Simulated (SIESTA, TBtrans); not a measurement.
# 5 layers of MgO(001) between ordered CoFe, Fe at both faces (100) leads (relaxed at zero bias, lead layers held): electron transport, part 5 of 5

Aim: how much does the transmission of 5 layers of MgO(001) between ordered CoFe, Fe at both faces (100) leads (relaxed at zero bias, lead layers held) hang on the level of theory, and what does each level cost? The current runs along the third cell vector; the first and last atoms are layers of the leads.

SIESTA 5.4.2 and TBtrans 5.4.2; PBE, numerical atomic orbitals (DZP), PseudoDojo norm-conserving files converted to PSML; other levels are named step by step (the session's first sound run).

So far, conductance (G₀): step 5 (transmission at zero bias, case PBE, DZP, periodic) 3.8e-4.

### 7. Transmission at zero bias, case basis SZP

This step: PBE, numerical atomic orbitals (SZP), PseudoDojo norm-conserving files converted to PSML; Hamiltonian of the periodic cell between leads' self-energies (TBtrans 5.4.2).

Input file TBT.fdf:

```
TS.Voltage 0 eV
TBT.HS DEV.TSHS
%block TBT.k
  18 0 0 0.0
  0 18 0 0.0
  0 0 1 0.0
%endblock TBT.k
%block TBT.Contour.line
  from -1.02 eV to 1.02 eV
  delta 0.04 eV
  method mid-rule
%endblock TBT.Contour.line
TBT.T.Bulk true
TBT.DOS.Gf true
TBT.T.Eig 0
TBT.Elecs.Eta 0.0001 eV
%include DEV.fdf
```

The run is started by

```sh
OMP_NUM_THREADS=1 mpirun -n 4 tbtrans TBT.fdf > szp.tbt0.out
```

Log:

```text
[set-up: chosen lines alone; mixer, timer, moment and ruler lines and repeats of a warning are left out throughout]
                           *  WELCOME TO TBtrans  *
reinit: Reading from file TBT.fdf
reinit: System Label: DEV
tbt: Number of transport k-points = 164
tbt: Electronic temperature (reference)             =  300.0000 K
tbt: No applied bias
tbt:           >> Electrodes <<
tbt: >> Left
tbt:   Chemical shift                               =    0.000000 eV
tbt:   Electronic temperature                       =  300.000000 K
[...]
Left principal cell is perfect!
 Right principal cell is perfect!
Region (15): [A]-device
  [ 7 -- 21 ]
  [ 1 -- 6 ]
  [ 22 -- 27 ]
  [ 18 -- 21 ]
Region (3): [TRI] device region
tbt: [memory] sum of electrode and sparse: 7.108 MB
tbt: Estimated file size of DEV.TBT_UP.nc: 9.869 MB
[...]
Currents (ensure entire Fermi function window):
Left -> Right, V [V] / I [A]:  0.00000     V /  0.00000     A
Left -> Right, V [V] / P [W]:  0.00000     V /  0.00000     W
[...]
tbt: Estimated file size of DEV.TBT_DN.nc: 9.869 MB
[...]
Currents (ensure entire Fermi function window):
Left -> Right, V [V] / I [A]:  0.00000     V /  0.00000     A
Left -> Right, V [V] / P [W]:  0.00000     V /  0.00000     W
```

Run time: 3.5 min. Hardware: 4 MPI ranks of Arm Neoverse V1, shared host; peak memory 0.27 GiB.

This step gave:

```yaml
transmission_of_spin_up: 0.001454
transmission_of_spin_down: 3.37e-5
open_channels_spin_up: 1.219
open_channels_spin_down: 0.6681
conductance: 7.65e-4 G₀
conductance_per_area: 7.26e11 S/m²
```

Each spin. The transmission by energy, zero at the Fermi level:

```csv
energy (eV),up,down
-1.000,4.2e-5,9.2e-5
-0.920,7.6e-4,8.6e-5
-0.800,0.00138,6.7e-6
-0.720,0.00157,2.3e-8
-0.600,0.00163,2.6e-6
-0.520,0.00168,2.1e-6
-0.440,0.00165,3.6e-6
-0.320,0.00161,1.1e-5
-0.240,0.00157,2.2e-5
-0.160,0.00153,8.0e-5
-0.040,0.00147,1.6e-4
0.000,0.00145,3.4e-5
0.040,0.00144,3.5e-5
0.160,0.00140,3.9e-5
0.240,0.00138,5.0e-5
0.320,0.00137,4.4e-5
0.440,0.00137,6.7e-5
0.520,0.00138,6.5e-5
0.600,0.00140,1.4e-4
0.720,0.00145,6.5e-5
0.800,0.00150,1.9e-4
0.920,0.00159,5.2e-4
1.000,0.00167,0.00137
```

The conductance is 7.6e-4 G0, 2.0 times that of the case PBE, DZP, periodic. Per area that is a resistance of 1.38 Ω µm².

### 8. The ladder of levels

This step: transmission of one junction over levels of basis, functional and code, with cost (SIESTA post-processed).

The levels are set side by side. They share one geometry, unless a row names other leads, so they differ by the settings that each row names.

Times from shared hosts. Ladder, by row:

```csv
level,program,"T at E_F, sum over listed spins",conductance (G0),r.m.s. of T(E) from the first row,"core-minutes, all zero-bias steps"
"PBE, DZP, periodic",TBtrans,7.50e-4,3.76e-4,0,98.6
basis SZP,TBtrans,0.001488,7.65e-4,9.69e-4,44.27
```

1e-10 stands for smaller values and for energies where a level's lead has no channel. The transmission by energy, zero at the Fermi level:

```csv
energy (eV),"PBE, DZP, periodic",basis SZP
-1.000,3.9e-5,1.3e-4
-0.960,2.8e-5,3.5e-4
-0.880,2.8e-4,0.00102
-0.840,6.3e-4,0.00131
-0.800,7.5e-4,0.00139
-0.760,8.8e-4,0.00147
-0.720,8.6e-4,0.00157
-0.680,8.4e-4,0.00159
-0.640,8.5e-4,0.00162
-0.560,8.4e-4,0.00164
-0.520,8.4e-4,0.00168
-0.440,8.2e-4,0.00165
-0.400,8.3e-4,0.00164
-0.360,8.2e-4,0.00163
-0.280,8.0e-4,0.00161
-0.240,7.9e-4,0.00159
-0.200,7.9e-4,0.00208
-0.120,7.7e-4,0.00199
-0.080,7.8e-4,0.00155
-0.040,7.6e-4,0.00163
0.000,7.5e-4,0.00149
0.040,7.4e-4,0.00147
0.080,7.4e-4,0.00147
0.120,7.3e-4,0.00145
0.200,7.3e-4,0.00145
0.240,7.2e-4,0.00143
0.280,7.2e-4,0.00142
0.360,7.2e-4,0.00144
0.400,7.2e-4,0.00143
0.440,7.2e-4,0.00144
0.520,7.2e-4,0.00145
0.560,7.3e-4,0.00153
0.640,7.5e-4,0.00209
0.680,7.6e-4,0.00153
0.720,7.6e-4,0.00152
0.800,0.00128,0.00169
0.840,0.00109,0.00179
0.880,9.2e-4,0.00180
0.960,0.00109,0.00227
1.000,9.7e-4,0.00304
```

### 9. What came out

```
conductance, PBE, DZP, periodic                                                      : 3.8e-4 G₀
conductance, basis SZP                                                               : 7.6e-4 G₀
largest force component left on a free atom in the relaxation shown, at its settings : 0.0929 eV/Å
```

**Reading.** The conductance is 3.8e-4 G0 by PBE, DZP, periodic and spans 3.8e-4 (PBE, DZP, periodic) to 7.6e-4 G0 (basis SZP) over the 2 levels of the ladder counted here; side tests aren't counted. So the choice decides the result. In the case PBE, DZP, periodic the junction passes 0.039 % of what the lead's channels allow, which is tunnelling. Its spin polarisation (up − down)/(up + down) at the Fermi level is 99 %, and it runs from 96 to 99 % within 0.08 eV. Among rungs that give a conductance the cost spans 44 to 99 core-minutes on shared hosts, where costs within about 30 % count as alike and the number of cycles enters too; no other level comes within 10 % of the conductance by PBE, DZP, periodic. The transverse mesh and the energy step were not refined, so the conductance is not shown to be converged. The barrier is strained to the lead's lattice, with one termination and registry; semilocal functionals give it too small a gap. Of the session's 8 records, 1 is not shown: repeated electrode runs and relaxations, cycles of the same form as earlier ones, some side tests of settings, or summaries that rest on unsound runs.

[Logs are printed without paths, hosts, clocks, repeated set-up lines and the standing remarks that a program may print on its own settings, such as how far it seeks lower states.]

[Hosts, paths, dates, database ids (printed as entryN), source tags and the programs' standing remarks are cut or masked in the printed files.]

[The hand estimate by Mott's formula is printed only where it lies within 25 % of the full integral.]
